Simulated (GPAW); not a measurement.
Computed results, one entry a study.

```
! title: zinc-blende (ZnS)₁₋ₓ(ZnSe)ₓ at x = 0.25: the Zn K absorption edge
! method: X-ray absorption from dipole matrix elements to empty bands, plane-wave PAW PBE (and 2 further levels or steps)
! program: GPAW 26.7.0
! settings of one run: absorber element Zn, edge K, core hole XCH, cutoff 400 eV, 3×3×3 k-mesh, smearing width 0.04 eV, charge keyword -1 e, hole distance 7.742 Å, k mesh spectrum 4×4×4, empty bands 168, core width tabulated 1.67 eV
! cost: 6 runs, 11 min in all on 4 MPI ranks of AMD EPYC 9B14 (Zen 4), shared host (the runs of this entry)
! absorber and edge: Zn K, atom 5 of the ground-state input (counted from 1)
! surroundings: 3 S at 2.35 Å and 1 Se at 2.44 Å (distorted tetrahedral)
! highest intensity below 24 eV: 4.8 eV above the zero, height 2.02
! photon energy of the zero, with the added terms: 9661.8 eV (raw 9692.7 eV; uncertain by a few eV)
CELL_PARAMETERS angstrom
0.00000 5.47450 5.47450
5.47450 0.00000 5.47450
5.47450 5.47450 0.00000
ATOMIC_POSITIONS crystal
Zn 0.00903 0.00759 0.99209
S 0.12571 0.12610 0.12507
Zn 0.99993 0.99896 0.49953
S 0.12500 0.12492 0.62340
Zn 0.99545 0.49780 0.99604
Se 0.12511 0.62485 0.12497
Zn 0.99689 0.49629 0.51016
S 0.12511 0.62479 0.62475
Zn 0.49735 0.99742 0.99553
Se 0.62567 0.12549 0.12376
Zn 0.49629 0.99801 0.50909
S 0.62560 0.12553 0.62408
Zn 0.50787 0.50821 0.99127
S 0.62437 0.62579 0.12585
Zn 0.49933 0.49967 0.50062
S 0.62535 0.62618 0.62261
```

[Logs are printed without paths, hosts, clocks, repeated set-up lines and the standing remarks that a program may print on its own settings, such as how far it seeks lower states.]

[Hosts, paths, dates, database ids (printed as entryN), source tags and the programs' standing remarks are cut or masked in the printed files.]

[Lists of maxima count a maximum above −3 eV only where it reaches 4 % of the highest in the window and stands out from its surroundings by 2 % of it (1.5 % where it reaches 55 %); shoulders and weaker maxima are passed over, and of the rest the first, up to two pre-edge ones and the few strongest are named.]
